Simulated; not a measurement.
In doubt: masses and optical values from hybrid runs of this build are listed as unsure, which bears on the screening that GW takes from such a start.

Rows from a G0W0 calculation on SnH5CN2Cl3 (CH(NH2)2SnCl3) (G0W0 on HSE06, plane waves, PAW; 4×4×4 mesh, 375 empty bands, screening to 90 eV), in eV. Spin-orbit coupling is left out.

The structure was built from a prototype and need not be the compound's stable phase.

```csv
row,k,band,start,Σx,Σc at the solution,Vxc
A,"(-0.500, -0.500, -0.500)",c3,5.510,-8.253,-3.220,-12.089
B,"(-0.500, -0.500, -0.500)",v3,-0.580,-20.853,2.775,-17.421
C,"(-0.500, -0.500, -0.500)",c2,5.106,-7.625,-3.137,-11.318
D,"(-0.500, -0.500, -0.500)",c1,4.870,-6.996,-3.092,-10.617
E,"(-0.500, -0.500, -0.500)",v2,-0.480,-20.830,2.730,-17.465
F,"(-0.500, -0.500, -0.500)",v1,1.799,-17.459,0.812,-16.064
```

**Question.** Give the quasiparticle energies and the shift of each level.

The quasiparticle equation reads E = start + Σx + Σc(E) − Vxc.

```
row  E (eV)  shift (eV)
  A   6.125      +0.616
  B  -1.236      −0.657
  C   5.662      +0.556
  D   5.399      +0.529
  E  -1.115      −0.635
  F   1.217      −0.582
```

The gap over the computed points goes from 3.07 eV to 4.18 eV.

Limits: not at the basis limit; no spin-orbit coupling.

Cost of the run (G0W0, HSE06, SnH5CN2Cl3, 12 atoms, k-mesh 4×4×4, cutoff 420 eV, 375 empty bands, screening cutoff 90 eV, contour deformation): 4.1 min of wall time on 1 × NVIDIA H100 80GB HBM3 (shared by up to 6 runs) with 3 threads of AMD EPYC 7R13 (Zen 3), shared host.

[Paths, hosts, dates, memory and timing lines, banners, echoed tables and standing remarks are left out of the program output.]

[Logs are printed without paths, hosts, clocks, repeated set-up lines and the standing remarks that a program may print on its own settings, such as how far it seeks lower states.]

[Runs of the session that timed out or met a known fault of the program may be left out.]

[Cells called generated may have been cut or substituted from an entry of the Crystallography Open Database or the Materials Project.]

[Hosts, paths, dates, database ids (printed as entryN), source tags and the programs' standing remarks are cut or masked in the printed files.]
